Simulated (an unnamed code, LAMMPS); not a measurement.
# Aqueous N(CH3)4+ and F-, 1.6 mol of salt per kg of water at 280 K (612 atoms): from LDA to hybrid functionals, part 4 of 4

Aim: see how levels and forces of aqueous N(CH3)4+ and F-, 1.6 mol of salt per kg of water at 280 K (612 atoms) change from semilocal to hybrid functionals, and at what cost.

unnamed code; Kohn-Sham DFT, PBE+D3(BJ), PAW (set soft_2), plane waves.

The cell: 20 C, 5 N, 408 H, 174 O and 5 F. The network of contacts between molecules at the start is that of the classical potential that made the cell. The density was typed from a rule of thumb and may lie off the real one at this temperature. Only the Γ point is sampled, in a cell whose shortest periodic width is 18 Å.

So far. Step 10 (Functional B3LYP+D3(BJ)): Forces differ from the reference by 309 meV/Å r.m.s., 55 % of their size; the pressure by -1.8 GPa and the gap by +2.1 eV. It took 2.4 min and 26 cycles; the reference's time can't be set against it, since the two runs asked for unlike analyses. Step 11 (Functional PBE0+D3(BJ), support functions): Forces differ from the reference by 344 meV/Å r.m.s., 62 % of their size; the pressure by -2.3 GPa and the gap by +2.6 eV.

### 14. The reference in detail

With the settings judged, the reference run is read for its physics.

Length of the force by element:

```csv
element,coordination,atoms,mean length of the force (eV/Å),spread,least,most
C,all,20,1.91,0.744,0.799,3.50
F,all,5,0.343,0.131,0.209,0.511
H,all,408,0.893,0.358,0.118,2.52
N,all,5,1.81,0.848,0.937,3.24
O,all,174,0.653,0.281,0.118,1.34
```

Löwdin charges by element (they lack the spilled electrons, 0.029 e an atom on average):

| element | coordination | atoms | mean charge (e) | spread | least | most |
| --- | --- | --- | --- | --- | --- | --- |
| C | all | 20 | -0.348 | 0.0094 | -0.368 | -0.326 |
| F | all | 5 | -0.553 | 0.0093 | -0.569 | -0.541 |
| H | all | 408 | 0.363 | 0.0596 | 0.183 | 0.428 |
| N | all | 5 | 0.150 | 0.0024 | 0.145 | 0.152 |
| O | all | 174 | -0.696 | 0.0234 | -0.765 | -0.624 |

States in the cell by windows of 1 eV, zero at the Fermi level; some projections on atomic orbitals stand beside the total:

| from (eV) | to (eV) | total | O p | H s | C p |
| --- | --- | --- | --- | --- | --- |
| -10 | -9 | 182.2 | 109.8 | 52.2 | 9.9 |
| -9 | -8 | 160.8 | 104.9 | 45.8 | 4.4 |
| -8 | -7 | 36.7 | 13.6 | 9.1 | 11.1 |
| -7 | -6 | 116.1 | 66.3 | 18.1 | 14.8 |
| -6 | -5 | 167.6 | 101.5 | 21.6 | 19.4 |
| -5 | -4 | 159.2 | 134.7 | 4.9 | 0.5 |
| -4 | -3 | 210.3 | 201.9 | 1.3 | 0.3 |
| -3 | -2 | 118.8 | 116.6 | 0.5 | 0.2 |
| -2 | -1 | 3.9 | 3.8 | 0.0 | 0.0 |
| -1 | 1 | 0.0 | 0.0 | 0.0 | 0.0 |
| 1 | 2 | 2.0 | 0.1 | 1.3 | 0.0 |
| 2 | 3 | 15.2 | 1.1 | 9.2 | 0.1 |
| 3 | 4 | 47.7 | 3.1 | 24.3 | 3.4 |
| 4 | 5 | 76.9 | 5.4 | 36.6 | 4.2 |

The curve was stored every 0.100 eV, coarse against its broadening of 0.08 eV, so these counts are rough.

Between -25 and -10 eV lie 436 more states.

Not all projections were asked for or kept, so they needn't add up to the total.

The levels nearest the highest filled one (over half full), pooled over k-points and spins:

| level less the highest filled one (eV) | occupation |
| --- | --- |
| -0.476 | 2 |
| -0.419 | 2 |
| -0.406 | 2 |
| -0.335 | 2 |
| -0.0758 | 2 |
| 0 | 2 |
| 3.58 | 0 |
| 4.13 | 0 |
| 4.20 | 0 |
| 4.35 | 0 |
| 4.38 | 0 |
| 4.49 | 0 |

Mean Löwdin charges: C -0.35, F -0.55, H +0.36, N +0.15, O -0.70 e (they miss 1.1 % of the electrons, so they add up to more than the cell's charge). The largest share in the top eV of filled states is O p (99 % of the projected weight), and in the lowest eV of empty states H s (69 % of the projected weight).

### 15. Structure statistics

Bonds and neighbours are counted at the geometry of the runs.

Density 1.00 g/cm³, 9.740 Å³ an atom.

g(r), total and by pair (bins of 0.2 Å):

```
r (Å)  total   H-H   H-O    H-C   H-F    H-N   O-O
 0.90   2.29  0.00  6.05   0.00  0.00   0.00  0.00
 1.10   2.76  0.00  5.60  14.75  0.00   0.00  0.00
 1.30   0.00  0.00  0.00   0.00  0.00   0.00  0.00
 1.50   0.15  0.00  0.07   0.00  0.97   0.00  0.00
 1.70   1.52  2.25  1.13   0.00  7.95   0.00  0.00
 1.90   0.71  0.47  1.25   0.00  2.67   0.00  0.00
 2.10   0.68  0.88  0.34   0.00  0.25  14.70  0.00
 2.30   0.63  1.22  0.19   0.05  0.00   0.94  0.00
 2.50   0.77  1.23  0.16   1.86  0.00   0.00  0.22
 2.70   1.00  1.00  0.53   2.13  0.31   0.00  2.79
 2.90   0.94  0.76  0.90   1.05  0.55   0.00  2.47
 3.10   1.03  0.80  1.47   0.51  2.06   0.00  0.81
 3.30   1.11  0.86  1.51   1.28  1.73   0.00  0.86
 3.50   1.07  1.02  1.27   1.11  0.67   0.00  0.72
 3.70   1.10  1.20  1.11   0.98  0.42   0.08  0.97
 3.90   1.06  1.16  0.99   1.05  1.39   0.45  0.96
 4.10   1.02  1.09  0.92   0.92  1.04   0.84  1.11
 4.30   0.97  0.98  0.92   0.84  0.86   1.26  1.17
 4.50   1.00  0.99  0.99   0.72  1.21   1.78  1.14
 4.70   0.97  0.94  0.99   0.74  1.05   1.53  0.98
 4.90   0.95  1.00  0.89   0.83  0.82   0.77  1.02
 5.10   1.00  0.96  1.01   0.97  0.95   1.69  1.06
 5.30   1.00  0.96  1.04   1.12  1.04   0.99  0.92
 5.50   0.98  0.94  1.01   0.93  1.01   0.96  0.94
 5.70   1.04  1.06  1.04   1.06  1.03   0.61  0.91
 5.90   1.04  0.99  1.08   1.16  1.00   1.33  0.92
 6.10   1.01  1.04  1.00   0.96  0.96   0.72  0.96
 6.30   1.02  1.06  0.99   1.12  0.88   0.91  0.99
```

Bonds by pair of elements; cutoffs follow the first minimum of g(r), held within bounds set by covalent radii, and pairs that aren't listed don't count as bonded:

| pair A-B | cutoff (Å) | bonds | mean length (Å) | spread (Å) | shortest (Å) | B about A | A about B |
| --- | --- | --- | --- | --- | --- | --- | --- |
| H-O | 1.21 | 348 | 1 | 0 | 1 | 0.853 | 2 |
| H-C | 1.34 | 60 | 1.09 | 0.031 | 1.03 | 0.147 | 3 |
| C-N | 1.79 | 20 | 1.51 | 0.028 | 1.46 | 1 | 4 |

How many atoms have how many bonded neighbours:

```csv
element,mean,0,1,2,4
C,4,0,0,0,20
F,0,5,0,0,0
H,1,0,408,0,0
N,4,0,0,0,5
O,2,0,0,174,0
```

Hydrogen bonds between water molecules (O–O under 3.5 Å, H–O···O angle under 30°):

```
hydrogen bonds to other water  molecules
                            0          0
                            1          1
                            2         23
                            3         65
                            4         76
                            5          8
                            6          1
```

First shells of the ions:

| ion | count | shell | mean number |
| --- | --- | --- | --- |
| F | 5 | H within 2.3 A | 6.2 |

By these cutoffs all C atoms have 4, all H atoms have 1 and all N atoms have 4 bonded neighbours. The 174 water molecules hold 3.4 hydrogen bonds each to other water on average, with a mean O–O distance of 2.84 Å. Ion shells in this frame: F 6.2 (H within 2.3 Å).

The surroundings of C3, which bears the longest force, nearest first, numbered as they follow in the input and with coordinates relative to it.

| atom | x | y | z | distance (Å) | bonds | Löwdin charge (e) | Fx | Fy | Fz (eV/Å) |
| --- | --- | --- | --- | --- | --- | --- | --- | --- | --- |
| C3 | 0.00 | 0.00 | 0.00 | 0.00 | 4 | -0.35 | -3.01 | -0.66 | -1.65 |
| H10 | 0.96 | 0.36 | -0.18 | 1.04 | 1 | 0.24 | 1.92 | 0.58 | -0.35 |
| H9 | -0.11 | -0.52 | 0.90 | 1.05 | 1 | 0.22 | 0.09 | -0.52 | 1.50 |
| H11 | -0.76 | 0.78 | -0.09 | 1.09 | 1 | 0.22 | 0.05 | 0.26 | 0.18 |
| N2 | -0.39 | -1.02 | -1.07 | 1.53 | 4 | 0.15 | -0.22 | -0.06 | -0.91 |
| C4 | 0.54 | -2.15 | -1.09 | 2.47 | 4 | -0.34 | 1.72 | 0.10 | -1.07 |
| C5 | -0.30 | -0.40 | -2.43 | 2.48 | 4 | -0.35 | -1.70 | -0.75 | -0.45 |
| H12 | 1.56 | -1.73 | -0.94 | 2.51 | 1 | 0.21 | -0.26 | -0.47 | -0.05 |
| C1 | -1.75 | -1.61 | -0.84 | 2.52 | 4 | -0.34 | 0.19 | 1.01 | 1.22 |
| H7 | -1.74 | -1.87 | 0.25 | 2.57 | 1 | 0.21 | -0.50 | -0.22 | -0.80 |
| H15 | 0.68 | -0.02 | -2.49 | 2.58 | 1 | 0.23 | 1.19 | 0.94 | -0.36 |

The column of bonds counts only the pairs H-O within 1.21 Å, H-C within 1.34 Å, C-N within 1.79 Å; other neighbours, such as metal atoms beside each other in a compound, aren't counted, and periodic images can show an atom twice.

### 16. Results

- free energy per atom: -190.0262 eV/atom
- pressure: -1.972 GPa
- r.m.s. force component: 0.5574 eV/Å
- gap (highest filled to lowest empty level): 3.584 eV
- wall time of the 9 DFT runs: 9.4 min

In words: In order of size, the gap is 3.26 eV (LDA), 3.52 eV (PBEsol), 3.58 eV (PBE), 4.19 eV (r2SCAN), 5.44 eV (HSE06), 5.67 eV (B3LYP) and 6.22 eV (PBE0). Among the changes of functional, dispersion, potentials or spin set against this reference that can be judged, functional PBE0+D3(BJ) moves the forces most, by 334 meV/Å r.m.s. (60 %). Left aside here: functional HSE06+D3(BJ), support functions (343 meV/Å) and functional PBE0+D3(BJ), support functions (344 meV/Å). The gap changes by +1.86 eV with HSE06 (besides, the parameters of the dispersion term change with the functional).

Between filled and empty levels lie 3.58 eV (at Γ alone); a semilocal functional tends to put such gaps too low. In a disordered cell it changes from sample to sample and from frame to frame. With the cutoffs above, all C atoms have 4, all H atoms have 1 and all N atoms have 4 bonded neighbours. The 174 water molecules hold 3.4 hydrogen bonds each to other water on average, with a mean O–O distance of 2.84 Å.

**Limits.** The force components of 0.56 eV/Å r.m.s. reflect the temperature of the frame as well as the gap between the generating potential and DFT, above all in bond lengths inside molecules. The pressure of -2.0 GPa is that of one thermal frame, in which the classical model's bond lengths enter as well as the volume, without the kinetic term and with the strain of bonds inside molecules.

Measured cost of this study's runs, whether or not they are used above (H408C20N5O174F5, 612 atoms), on shared hosts:

| program | run | level | k-mesh | cutoff | hardware | wall time |
| --- | --- | --- | --- | --- | --- | --- |
| unnamed code | SCF and DOS | PBE+D3(BJ) | 1×1×1 | 420 eV | 1 × NVIDIA GB200 with 32 threads of Arm Neoverse V2 | 5.7 s |
| unnamed code | SCF and DOS | HSE06+D3(BJ) | 1×1×1 | 420 eV | 1 × NVIDIA GB200 with 32 threads of Arm Neoverse V2 | 2.4 min |
| unnamed code | SCF and DOS | r2SCAN+D3(BJ) | 1×1×1 | 500 eV | 1 × NVIDIA GB200 with 32 threads of Arm Neoverse V2 | 8.5 s |
| unnamed code | SCF and DOS | LDA | 1×1×1 | 420 eV | 1 × NVIDIA GB200 with 32 threads of Arm Neoverse V2 | 5.3 s |
| unnamed code | SCF and DOS | HSE06+D3(BJ), medium-accuracy support functions | 1×1×1 | 631 eV | 1 × NVIDIA GB200 with 32 threads of Arm Neoverse V2 | 44 s |
| unnamed code | SCF and DOS | PBE0+D3(BJ) | 1×1×1 | 420 eV | 1 × NVIDIA GB200 with 32 threads of Arm Neoverse V2 | 2.4 min |
| unnamed code | SCF and DOS | PBEsol+D3(BJ) | 1×1×1 | 420 eV | 1 × NVIDIA GB200 with 32 threads of Arm Neoverse V2 | 5.2 s |
| unnamed code | SCF and DOS | B3LYP+D3(BJ) | 1×1×1 | 420 eV | 1 × NVIDIA GB200 with 32 threads of Arm Neoverse V2 | 2.4 min |
| unnamed code | SCF and DOS | PBE0+D3(BJ), medium-accuracy support functions | 1×1×1 | 631 eV | 1 × NVIDIA GB200 with 32 threads of Arm Neoverse V2 | 68 s |
| unnamed code | SCF (ended with an error) | PBE+D3(BJ), medium-accuracy support functions | 1×1×1 | – | 1 × NVIDIA GB200 with 32 threads of Arm Neoverse V2 | 3.1 s |

[Logs are printed without paths, hosts, clocks, repeated set-up lines and the standing remarks that a program may print on its own settings, such as how far it seeks lower states.]

[Hosts, paths, dates, database ids (printed as entryN), source tags and the programs' standing remarks are cut or masked in the printed files.]
